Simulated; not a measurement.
# Offsets and T(E) for NaMgF3/KMgF3, part 5 of 6

Aim: the band alignment of NaMgF3/KMgF3 and what a thin layer of the second crystal passes. The lead is NaMgF3 perovskite(001) and the layer set into it KMgF3 perovskite(001), on a common net of side 3.93 Å (+0.0 % and -3.0 % against typed lattice constants near PBE's). Layer spacings come from each crystal relaxed along the normal on that net, and the joins take the mean spacing. The first steps treat the bulk crystals alone. r2SCAN has lattice constants of its own, so the true strain differs.

r2SCAN DFT, plane waves, PAW files (the session's first sound run).

So far. Step 9 (T(E) of the stack, stack NaMgF3 10 / KMgF3 8, barrier …): At the listed wavevectors the lead's channels close after -0.07 eV and open again at +7.08 eV (grid energies). At +7.28 eV, 0.2 eV over the upper of these grid energies, the mean transmission is 1.1e-5, and at -0.27 eV it is 1.00. In the worse lead the potential repeats within 3.8 meV, which the program lets pass. Step 11 (Band offsets): The valence offset is -0.03 eV.

The structure was built from a prototype and need not be the compound's stable phase.

### 13. Relaxing the interfaces

This step: r2SCAN DFT, plane waves, PAW files.

The stack is relaxed at a fixed cell, since the spacings at the joins were only estimated. The total length stays as laid. The atoms in the middle of the lead are held.

input.yaml reads:

```yaml
crystal:
  lattice:
    - [3.93, 0.0, 0.0]
    - [0.0, 3.93, 0.0]
    - [0.0, 0.0, 35.385410209]
  atoms:
    - { symbol: F, position: [0.5, 0.0, 0.0] }
    - { symbol: F, position: [0.0, 0.5, 0.0] }
    - { symbol: Mg, position: [0.5, 0.5, 0.0] }
    - { symbol: F, position: [0.5, 0.5, 0.0546691752] }
    - { symbol: Na, position: [0.0, 0.0, 0.0546691752] }
    - { symbol: F, position: [0.5, 0.0, 0.1093383505] }
    - { symbol: F, position: [0.0, 0.5, 0.1093383505] }
    - { symbol: Mg, position: [0.5, 0.5, 0.1093383505] }
    - { symbol: F, position: [0.5, 0.5, 0.1640075257] }
    - { symbol: Na, position: [0.0, 0.0, 0.1640075257] }
    - { symbol: F, position: [0.5, 0.0, 0.2186767009] }
    - { symbol: F, position: [0.0, 0.5, 0.2186767009] }
    - { symbol: Mg, position: [0.5, 0.5, 0.2186767009] }
    - { symbol: F, position: [0.5, 0.5, 0.2733458761] }
    - { symbol: Na, position: [0.0, 0.0, 0.2733458761] }
    - { symbol: F, position: [0.5, 0.0, 0.3280150514] }
    - { symbol: F, position: [0.0, 0.5, 0.3280150514] }
    - { symbol: Mg, position: [0.5, 0.5, 0.3280150514] }
    - { symbol: F, position: [0.5, 0.5, 0.3826842266] }
    - { symbol: Na, position: [0.0, 0.0, 0.3826842266] }
    - { symbol: F, position: [0.5, 0.0, 0.4373534018] }
    - { symbol: F, position: [0.0, 0.5, 0.4373534018] }
    - { symbol: Mg, position: [0.5, 0.5, 0.4373534018] }
    - { symbol: F, position: [0.5, 0.5, 0.4920225771] }
    - { symbol: Na, position: [0.0, 0.0, 0.4920225771] }
    - { symbol: F, position: [0.5, 0.0, 0.5476889302] }
    - { symbol: F, position: [0.0, 0.5, 0.5476889302] }
    - { symbol: Mg, position: [0.5, 0.5, 0.5476889302] }
    - { symbol: F, position: [0.5, 0.5, 0.6043524611] }
    - { symbol: K, position: [0.0, 0.0, 0.6043524611] }
    - { symbol: F, position: [0.5, 0.0, 0.6610159921] }
    - { symbol: F, position: [0.0, 0.5, 0.6610159921] }
    - { symbol: Mg, position: [0.5, 0.5, 0.6610159921] }
    - { symbol: F, position: [0.5, 0.5, 0.7176795231] }
    - { symbol: K, position: [0.0, 0.0, 0.7176795231] }
    - { symbol: F, position: [0.5, 0.0, 0.774343054] }
    - { symbol: F, position: [0.0, 0.5, 0.774343054] }
    - { symbol: Mg, position: [0.5, 0.5, 0.774343054] }
    - { symbol: F, position: [0.5, 0.5, 0.831006585] }
    - { symbol: K, position: [0.0, 0.0, 0.831006585] }
    - { symbol: F, position: [0.5, 0.0, 0.8876701159] }
    - { symbol: F, position: [0.0, 0.5, 0.8876701159] }
    - { symbol: Mg, position: [0.5, 0.5, 0.8876701159] }
    - { symbol: F, position: [0.5, 0.5, 0.9443336469] }
    - { symbol: K, position: [0.0, 0.0, 0.9443336469] }
kpoints:
  mp_grid: { grid: [6, 6, 1] }
scf:
  occupations: { method: fixed }
  max_iter: 120
hamiltonian:
  xc: r2scan
relax:
  f_tol: 0.03
  max_steps: 40
  constraints: [{ sites: [5, 6, 7, 8, 9, 10, 11, 12, 13, 14, 15, 16, 17, 18, 19] }]
output:
  forces: true
```

On the command line:

```console
$ dft run input.yaml --threads 4 --pin off --max-ram 20480MiB --backend cpu --events-out ev --progress --plain --runs-dir out
```

Numbers of over 12 decimals in the logs are rounded to 6 here.

The log of the run:

```text
[...]
Crystal: 45 atoms, lattice volume = 546.524 Å³
Basis set: ecut = 500 eV, 13801 PW (Γ), exchange–correlation on 120×120×1080 points (64 copies of the dense FFT grid, shifted against one another)
Bands: 225, of which v1, the nominal top of the filled ones, is band 180 counted from 1 (179 counted from 0)
Symmetry: 8 space group operations
[...]
k-points: 10 of 36
[...]
SCF iter   1: F=—  HF=-52892.872059 eV  |F-HF|=—  |Δ(HF+E_count)|=         —  Δρ=8.57e-3  dr2=2.81e-1  dr2_τ=9.06e-1  ethr=1.77e-3  ⟨swp⟩=4.8  Hψ=7069  notcnv=0  defer=423
[...]
SCF iter   6: F=-52893.764432 eV  HF=-52893.764432 eV  |F-HF|=1.19e-7  |Δ(HF+E_count)|=   7.92e-6  Δρ=2.12e-5  dr2=1.27e-6  dr2_τ=2.29e-7  ethr=3.49e-9  ⟨swp⟩=3.0  Hψ=6970  notcnv=0
SCF 1 converged in 6 iterations: F = -52893.764432 eV  dr2 = 1.27e-6
[...]
relax step   1: F+E_penalty+E_count = -52893.76443182 eV  Δ(F+E_penalty+E_count) = +0.000e0 eV  max|allowed force component| = 2.690e-1 eV/Å  Δτ_max = 0.0000 Å  (6 SCF iters, dr2 threshold 2.25e-5 eV, accepted)
[...]
SCF iter   5: F=-52893.779029 eV  HF=-52893.779029 eV  |F-HF|=1.36e-7  |Δ(HF+E_count)|=   1.78e-5  Δρ=2.02e-5  dr2=2.51e-6  dr2_τ=2.89e-7  ethr=1.26e-9  ⟨swp⟩=4.0  Hψ=7300  notcnv=0
SCF 2 converged in 5 iterations: F = -52893.779029 eV  dr2 = 2.51e-6
relax step   2: F+E_penalty+E_count = -52893.77902864 eV  Δ(F+E_penalty+E_count) = -1.460e-2 eV  max|allowed force component| = 1.522e-1 eV/Å  Δτ_max = 0.0323 Å  (5 SCF iters, dr2 threshold 4.52e-6 eV, accepted)
SCF iter   1: F=—  HF=-52893.756217 eV  |F-HF|=—  |Δ(HF+E_count)|=         —  Δρ=2.57e-3  dr2=1.76e-2  dr2_τ=2.71e-1  ethr=3.98e-5  ⟨swp⟩=5.1  Hψ=4880  notcnv=0  defer=429
[...]
SCF iter   6: F=-52893.782695 eV  HF=-52893.782695 eV  |F-HF|=7.66e-8  |Δ(HF+E_count)|=   7.20e-7  Δρ=7.37e-6  dr2=2.93e-7  dr2_τ=4.19e-8  ethr=4.02e-10  ⟨swp⟩=4.0  Hψ=7164  notcnv=0
SCF 3 converged in 6 iterations: F = -52893.782695 eV  dr2 = 2.93e-7
relax step   3: F+E_penalty+E_count = -52893.78269514 eV  Δ(F+E_penalty+E_count) = -3.666e-3 eV  max|allowed force component| = 8.919e-3 eV/Å  Δτ_max = 0.0198 Å  (6 SCF iters, dr2 threshold 1.45e-6 eV, accepted)
[...]
SCF iter   3: F=-52893.782695 eV  HF=-52893.782695 eV  |F-HF|=1.01e-8  |Δ(HF+E_count)|=   1.24e-8  Δρ=2.07e-6  dr2=1.67e-8  dr2_τ=1.61e-9  ethr=2.78e-11  ⟨swp⟩=4.0  Hψ=7010  notcnv=0
SCF 4 converged in 3 iterations: F = -52893.782695 eV  dr2 = 1.67e-8
relax step   4: F+E_penalty+E_count = -52893.78269520 eV  Δ(F+E_penalty+E_count) = -5.941e-8 eV  max|allowed force component| = 8.977e-3 eV/Å  Δτ_max = 0.0000 Å  (3 SCF iters, accepted)
[...]
SCF iter   2: F=-52893.782695 eV  HF=-52893.782695 eV  |F-HF|=8.00e-10  |Δ(HF+E_count)|=   3.32e-9  Δρ=5.80e-7  dr2=2.95e-9  dr2_τ=2.73e-10  ethr=4.62e-12  ⟨swp⟩=3.0  Hψ=5476  notcnv=0
SCF 5 converged in 2 iterations: F = -52893.782695 eV  dr2 = 2.95e-9
SCF converged after 2 iterations
Free energy (F): -52893.782695 eV
[...]
Internal energy: -52893.782695 eV  (E = F + TS)
E sigma→0 (E₀):  -52893.782695 eV
Fermi energy:    1.829387 eV
[...]
--- Forces (eV/Å), atoms counted from 1 ---
  atom   1  F      0.00000000     0.00000000    -0.00008122
  atom   2  F      0.00000000     0.00000000    -0.00008122
  atom   3  Mg     0.00000000     0.00000000    -0.00737731
  atom   4  F     -0.00000000     0.00000000    -0.00597427
  atom   5  Na    -0.00000000     0.00000000     0.00761442
  atom   6  F     -0.00000000     0.00000000     0.00624003
  atom   7  F     -0.00000000     0.00000000     0.00624003
  atom   8  Mg     0.00000000     0.00000000    -0.00322762
  atom   9  F     -0.00000000     0.00000000     0.00095528
  atom  10  Na     0.00000000     0.00000000     0.00100149
  atom  11  F     -0.00000000     0.00000000     0.00031405
  atom  12  F     -0.00000000     0.00000000     0.00031405
  atom  13  Mg     0.00000000     0.00000000    -0.00086757
  atom  14  F     -0.00000000     0.00000000     0.00018084
  atom  15  Na    -0.00000000     0.00000000    -0.00043593
  atom  16  F      0.00000000     0.00000000     0.00025070
  atom  17  F     -0.00000000     0.00000000     0.00025070
  atom  18  Mg    -0.00000000     0.00000000    -0.00022324
  atom  19  F      0.00000000     0.00000000     0.02821701
  atom  20  Na     0.00000000     0.00000000    -0.00249539
  atom  21  F     -0.00000000     0.00000000    -0.00259457
  atom  22  F      0.00000000     0.00000000    -0.00259457
  atom  23  Mg     0.00000000     0.00000000    -0.00161737
  atom  24  F     -0.00000000     0.00000000     0.00682562
  atom  25  Na    -0.00000000     0.00000000    -0.00552316
  atom  26  F      0.00000000     0.00000000    -0.00231545
  atom  27  F      0.00000000     0.00000000    -0.00231545
  atom  28  Mg    -0.00000000     0.00000000     0.00409773
  atom  29  F     -0.00000000     0.00000000    -0.00832944
  atom  30  K     -0.00000000     0.00000000     0.00662889
  atom  31  F      0.00000000     0.00000000    -0.00457490
  atom  32  F      0.00000000     0.00000000    -0.00457490
  atom  33  Mg     0.00000000     0.00000000     0.00004719
  atom  34  F     -0.00000000     0.00000000    -0.00647341
  atom  35  K     -0.00000000     0.00000000     0.00526458
  atom  36  F     -0.00000000     0.00000000    -0.00359267
  atom  37  F     -0.00000000     0.00000000    -0.00359267
  atom  38  Mg     0.00000000     0.00000000     0.00017463
  atom  39  F      0.00000000     0.00000000     0.00121354
  atom  40  K      0.00000000     0.00000000    -0.00783289
  atom  41  F      0.00000000     0.00000000     0.00169780
  atom  42  F     -0.00000000     0.00000000     0.00169780
  atom  43  Mg     0.00000000     0.00000000    -0.00375117
  atom  44  F      0.00000000     0.00000000     0.00897953
  atom  45  K      0.00000000     0.00000000    -0.00756750
  max |Σ_I F_I| component: 1.92e-4 eV/Å
--- Relaxed structure (4 steps of the walk, 4 accepted, 0 SCFs on fresh bases) ---
  F+E_penalty+E_count = -52893.78269520 eV   max|allowed force component| = 8.977e-3 eV/Å
  atoms:
    - { symbol: F, position: [0.5, 0.0, 0.000813376] }
    - { symbol: F, position: [0, 0.5, 0.000813376] }
    - { symbol: Mg, position: [0.5, 0.5, -5.840530196968567e-5] }
    - { symbol: F, position: [0.5, 0.5, 0.054715] }
    - { symbol: Na, position: [0, 0.0, 0.054988] }
    - { symbol: F, position: [0.5, 0.0, 0.1093383505] }
    - { symbol: F, position: [0.0, 0.5, 0.1093383505] }
    - { symbol: Mg, position: [0.5, 0.5, 0.1093383505] }
    - { symbol: F, position: [0.5, 0.5, 0.164008] }
    - { symbol: Na, position: [0.0, 0.0, 0.164008] }
    - { symbol: F, position: [0.5, 0.0, 0.218677] }
    - { symbol: F, position: [0.0, 0.5, 0.218677] }
    - { symbol: Mg, position: [0.5, 0.5, 0.218677] }
    - { symbol: F, position: [0.5, 0.5, 0.273346] }
    - { symbol: Na, position: [0.0, 0.0, 0.273346] }
    - { symbol: F, position: [0.5, 0.0, 0.328015] }
    - { symbol: F, position: [0.0, 0.5, 0.328015] }
    - { symbol: Mg, position: [0.5, 0.5, 0.328015] }
    - { symbol: F, position: [0.5, 0.5, 0.382684] }
    - { symbol: Na, position: [0.0, 0.0, 0.382684] }
    - { symbol: F, position: [0.5, 0.0, 0.437436] }
    - { symbol: F, position: [0, 0.5, 0.437436] }
    - { symbol: Mg, position: [0.5, 0.5, 0.437455] }
    - { symbol: F, position: [0.5, 0.5, 0.492180] }
    - { symbol: Na, position: [0, 0.0, 0.491883] }
    - { symbol: F, position: [0.5, 0.0, 0.546215] }
    - { symbol: F, position: [0, 0.5, 0.546215] }
    - { symbol: Mg, position: [0.5, 0.5, 0.547065] }
    - { symbol: F, position: [0.5, 0.5, 0.603584] }
    - { symbol: K, position: [0, 0.0, 0.603189] }
    - { symbol: F, position: [0.5, 0.0, 0.660225] }
    - { symbol: F, position: [0, 0.5, 0.660225] }
    - { symbol: Mg, position: [0.5, 0.5, 0.660280] }
    - { symbol: F, position: [0.5, 0.5, 0.716963] }
    - { symbol: K, position: [0, 0.0, 0.716905] }
    - { symbol: F, position: [0.5, 0.0, 0.773661] }
    - { symbol: F, position: [0, 0.5, 0.773661] }
    - { symbol: Mg, position: [0.5, 0.5, 0.773644] }
    - { symbol: F, position: [0.5, 0.5, 0.830306] }
    - { symbol: K, position: [0, 0.0, 0.830381] }
    - { symbol: F, position: [0.5, 0.0, 0.886996] }
    - { symbol: F, position: [0, 0.5, 0.886996] }
    - { symbol: Mg, position: [0.5, 0.5, 0.886927] }
    - { symbol: F, position: [0.5, 0.5, 0.943526] }
    - { symbol: K, position: [0, 0.0, 0.943935] }
```

Elapsed: 3.5 min, on 4 threads of Arm Neoverse V1, shared host; peak memory 3.7 GiB.

Relaxation path:

| step | energy less that of the first step (eV) | largest force component (eV/Å) |
| --- | --- | --- |
| 1 | 0.0000 | 0.2690 |
| 2 | -0.0146 | 0.1522 |
| 3 | -0.0183 | 0.0089 |
| 4 | -0.0183 | 0.0090 |

Forces are held to the 8 operations that the run works with; a distortion that breaks them can't arise in this run.

The atoms that moved most (Å):

| atom | dx | dy | dz | length |
| --- | --- | --- | --- | --- |
| F27 | 0.000 | 0.000 | -0.052 | 0.052 |
| F26 | 0.000 | 0.000 | -0.052 | 0.052 |
| K30 | 0.000 | 0.000 | -0.041 | 0.041 |
| F1 | 0.000 | 0.000 | 0.029 | 0.029 |
| F2 | 0.000 | 0.000 | 0.029 | 0.029 |
| F44 | 0.000 | 0.000 | -0.029 | 0.029 |
| F32 | 0.000 | 0.000 | -0.028 | 0.028 |
| F31 | 0.000 | 0.000 | -0.028 | 0.028 |

This step gave:

* free energy: -52893.7827 eV
* Fermi energy: 1.829 eV

The largest force component on a free atom ends at 0.0090 eV/Å.

### 14. T(E) with relaxed joins, stack NaMgF3 10 / KMgF3 8, barrier thickness 16.01 Å

This step: r2SCAN DFT, plane waves, PAW files; ballistic transmission by layer matching, the first crystal as both leads.

T(E) again on the relaxed positions.

input.yaml reads:

```yaml
crystal:
  lattice:
    - [3.93, 0.0, 0.0]
    - [0.0, 3.93, 0.0]
    - [0.0, 0.0, 35.385410209]
  atoms:
    - { symbol: F, position: [0.5, 0.0, 0.0008133757] }
    - { symbol: F, position: [0.0, 0.5, 0.0008133757] }
    - { symbol: Mg, position: [0.5, 0.5, -5.84053e-05] }
    - { symbol: F, position: [0.5, 0.5, 0.0547152801] }
    - { symbol: Na, position: [0.0, 0.0, 0.0549875871] }
    - { symbol: F, position: [0.5, 0.0, 0.1093383505] }
    - { symbol: F, position: [0.0, 0.5, 0.1093383505] }
    - { symbol: Mg, position: [0.5, 0.5, 0.1093383505] }
    - { symbol: F, position: [0.5, 0.5, 0.1640075257] }
    - { symbol: Na, position: [0.0, 0.0, 0.1640075257] }
    - { symbol: F, position: [0.5, 0.0, 0.2186767009] }
    - { symbol: F, position: [0.0, 0.5, 0.2186767009] }
    - { symbol: Mg, position: [0.5, 0.5, 0.2186767009] }
    - { symbol: F, position: [0.5, 0.5, 0.2733458761] }
    - { symbol: Na, position: [0.0, 0.0, 0.2733458761] }
    - { symbol: F, position: [0.5, 0.0, 0.3280150514] }
    - { symbol: F, position: [0.0, 0.5, 0.3280150514] }
    - { symbol: Mg, position: [0.5, 0.5, 0.3280150514] }
    - { symbol: F, position: [0.5, 0.5, 0.3826842266] }
    - { symbol: Na, position: [0.0, 0.0, 0.3826842266] }
    - { symbol: F, position: [0.5, 0.0, 0.4374360644] }
    - { symbol: F, position: [0.0, 0.5, 0.4374360644] }
    - { symbol: Mg, position: [0.5, 0.5, 0.4374554648] }
    - { symbol: F, position: [0.5, 0.5, 0.4921797357] }
    - { symbol: Na, position: [0.0, 0.0, 0.4918825814] }
    - { symbol: F, position: [0.5, 0.0, 0.5462152059] }
    - { symbol: F, position: [0.0, 0.5, 0.5462152059] }
    - { symbol: Mg, position: [0.5, 0.5, 0.5470653478] }
    - { symbol: F, position: [0.5, 0.5, 0.6035844797] }
    - { symbol: K, position: [0.0, 0.0, 0.6031885798] }
    - { symbol: F, position: [0.5, 0.0, 0.6602252069] }
    - { symbol: F, position: [0.0, 0.5, 0.6602252069] }
    - { symbol: Mg, position: [0.5, 0.5, 0.6602799069] }
    - { symbol: F, position: [0.5, 0.5, 0.7169625186] }
    - { symbol: K, position: [0.0, 0.0, 0.716905169] }
    - { symbol: F, position: [0.5, 0.0, 0.7736608562] }
    - { symbol: F, position: [0.0, 0.5, 0.7736608562] }
    - { symbol: Mg, position: [0.5, 0.5, 0.7736441687] }
    - { symbol: F, position: [0.5, 0.5, 0.8303064668] }
    - { symbol: K, position: [0.0, 0.0, 0.8303808971] }
    - { symbol: F, position: [0.5, 0.0, 0.8869956747] }
    - { symbol: F, position: [0.0, 0.5, 0.8869956747] }
    - { symbol: Mg, position: [0.5, 0.5, 0.886926664] }
    - { symbol: F, position: [0.5, 0.5, 0.9435256486] }
    - { symbol: K, position: [0.0, 0.0, 0.9439349979] }
kpoints:
  mp_grid: { grid: [6, 6, 1] }
scf:
  occupations: { method: fixed }
  max_iter: 120
hamiltonian:
  xc: r2scan
output:
  eigenvalues: true
  dos: null
  transmission:
    leads: [[10, 15]]
    kpoints: [[0.0, 0.0], [0.5, 0.5]]
    e_range: [-1.5, 9.0]
    de: 0.13
  write_potential: true
  write_density: true
  volumetric_format: npy
checkpoint:
  write: relaxed.run
  compress: false
  write_wavefunctions: false
```

The log of the run:

```text
[...]
Crystal: 45 atoms, lattice volume = 546.524 Å³
Basis set: ecut = 500 eV, 13801 PW (Γ), exchange–correlation on 120×120×1080 points (64 copies of the dense FFT grid, shifted against one another)
Bands: 225, of which v1, the nominal top of the filled ones, is band 180 counted from 1 (179 counted from 0)
Symmetry: 8 space group operations
[...]
k-points: 10 of 36
[...]
SCF iter   1: F=—  HF=-52892.889109 eV  |F-HF|=—  |Δ(HF+E_count)|=         —  Δρ=8.57e-3  dr2=2.78e-1  dr2_τ=9.06e-1  ethr=1.77e-3  ⟨swp⟩=4.7  Hψ=7664  notcnv=0  defer=413
[...]
SCF iter   8: F=-52893.782695 eV  HF=-52893.782695 eV  |F-HF|=3.63e-9  |Δ(HF+E_count)|=   1.25e-8  Δρ=1.17e-6  dr2=6.81e-9  dr2_τ=8.44e-10  ethr=2.78e-11  ⟨swp⟩=15.5  Hψ=12629  notcnv=0
SCF 1 converged in 8 iterations: F = -52893.782695 eV  dr2 = 6.81e-9
[...]
transmission: 14 of 118 steps passed
transmission: 30 of 118 steps passed
[...]
transmission: 118 of 118 steps passed
SCF converged after 8 iterations
Free energy (F): -52893.782695 eV
[...]
Internal energy: -52893.782695 eV  (E = F + TS)
E sigma→0 (E₀):  -52893.782695 eV
Fermi energy:    1.829356 eV
[...]
--- Band table (eV; the first three rows and the last of 10) ---
  k-point 0: bands = [... 176 lower, 1.3599, 1.3666, 1.3898, 1.3898, 8.9382, 9.2619, 9.7164, 10.2705, ... 41 higher]
  k-point 1: bands = [... 176 lower, 1.3464, 1.3605, 1.3735, 1.3800, 9.3901, 9.6905, 10.1273, 10.6576, ... 41 higher]
  k-point 2: bands = [... 176 lower, 1.4689, 1.5457, 1.6345, 1.6861, 10.5468, 10.7976, 11.1770, 11.6452, ... 41 higher]
  k-point 9: bands = [... 176 lower, 1.8193, 1.8213, 1.8251, 1.8294, 13.1593, 13.2081, 13.2081, 13.2764, ... 41 higher]
--- Transmission ---
  basis      : 161 plane waves across, 59 finite elements along
  points     : 2, as listed
[...]
crystal 0  : F3Mg1Na1, at the sites [10, 15], period 3.8690 Å, over 17.02 Å; its Hamiltonian steps by up to 19.0 meV
[...]
channels       : 0.000000e0 a spin
[...]
slowest decay  : 0.5550 /Å at (0.0000, 0.0000)
  junction   : crystal 0 to crystal 0, 9.94 to 41.46 Å
    transmission   : 0.000000e0 a spin
[...]
```

Wall time 1.9 min (4 threads); peak memory 4.1 GiB; 7.2 min of CPU time.

Numbers from this step:

```yaml
gap_on_the_k_mesh: 7.109 eV
potential_step_in_the_lower_lead: 19 meV
```

One spin. Table of transmission, mean over the listed wavevectors by energy, zero at the highest filled level on the SCF mesh:

| energy (eV) | transmission, mean over the listed wavevectors |
| --- | --- |
| -1.50 | 1.83 |
| -1.24 | 0.499 |
| -0.98 | 1.33 |
| -0.85 | 1.56 |
| -0.72 | 1.48 |
| -0.33 | 0.843 |
| -0.07 | 0.00147 |
| 0.06 | 0 |
| 0.19 | 0 |
| 0.45 | 0 |
| 0.71 | 0 |
| 0.97 | 0 |
| 1.36 | 0 |
| 1.62 | 0 |
| 1.88 | 0 |
| 2.14 | 0 |
| 2.40 | 0 |
| 2.66 | 0 |
| 3.05 | 0 |
| 3.31 | 0 |
| 3.57 | 0 |
| 3.83 | 0 |
| 4.09 | 0 |
| 4.35 | 0 |
| 4.74 | 0 |
| 5.00 | 0 |
| 5.26 | 0 |
| 5.52 | 0 |
| 5.78 | 0 |
| 6.04 | 0 |
| 6.43 | 0 |
| 6.69 | 0 |
| 6.95 | 0 |
| 7.21 | 1.3e-5 |
| 7.47 | 8.9e-5 |
| 7.73 | 5.2e-4 |
| 8.12 | 0.0114 |
| 8.38 | 0.210 |
| 8.51 | 0.500 |
| 8.64 | 0.378 |
| 8.90 | 0.348 |

At the listed wavevectors the lead's channels close after -0.07 eV and open again at +7.08 eV (grid energies). At +7.28 eV, 0.2 eV over the upper of these grid energies, the mean transmission is 2.6e-5, and at -0.27 eV it is 0.49. In the worse lead the potential repeats within 19 meV, which the program lets pass.

### 15. Band offsets on the relaxed joins

This step: Band offsets by the line-up of averaged potentials, r2SCAN DFT, plane waves, PAW files.

The spacings at the joins set the interface dipole, so the alignment is repeated on the relaxed stack.

align.yaml reads:

```yaml
offset:
  left: { bulk: { run: NaMgF3.run }, window: [5.493, 11.953], period: 3.869 }
  right:
    bulk: { run: KMgF3.run }
    window: [23.713, 29.048]
    period: 4.0101
  interface: { run: relaxed.run, axis: 3 }
```

On the command line:

```console
$ dft align-bands align.yaml -- --threads 4 --pin off
```

The log of the run:

```text
valence offset -0.203 eV, conduction offset +1.255 eV (right less left)
[...]
line-up -0.6693 eV
```

Wall time 0.09 s (4 threads).

Numbers from this step:

```yaml
valence_band_offset: -0.2029 eV
conduction_band_offset: 1.255 eV
line_up_of_the_mean_potentials: -0.6693 eV
climb_of_the_potential_across_the_left_window: -0.001437 eV
climb_of_the_potential_across_the_right_window: -0.01709 eV
```

The valence offset is -0.20 eV. Inside the windows the averaged potential varies by 0.017 eV at most, within the program's limit of 0.03 eV. By hand: the valence edge lies -1.046 eV from the mean potential in the first crystal and -0.580 eV in the second, and the means differ by -0.669 eV across the join, so the offset is (-0.580) − (-1.046) + (-0.669) = -0.203 eV.

(Part 5 of 6 ends here.)

[Logs are printed without paths, hosts, clocks, repeated set-up lines and the standing remarks that a program may print on its own settings, such as how far it seeks lower states.]

[Hosts, paths, dates, database ids (printed as entryN), source tags and the programs' standing remarks are cut or masked in the printed files.]
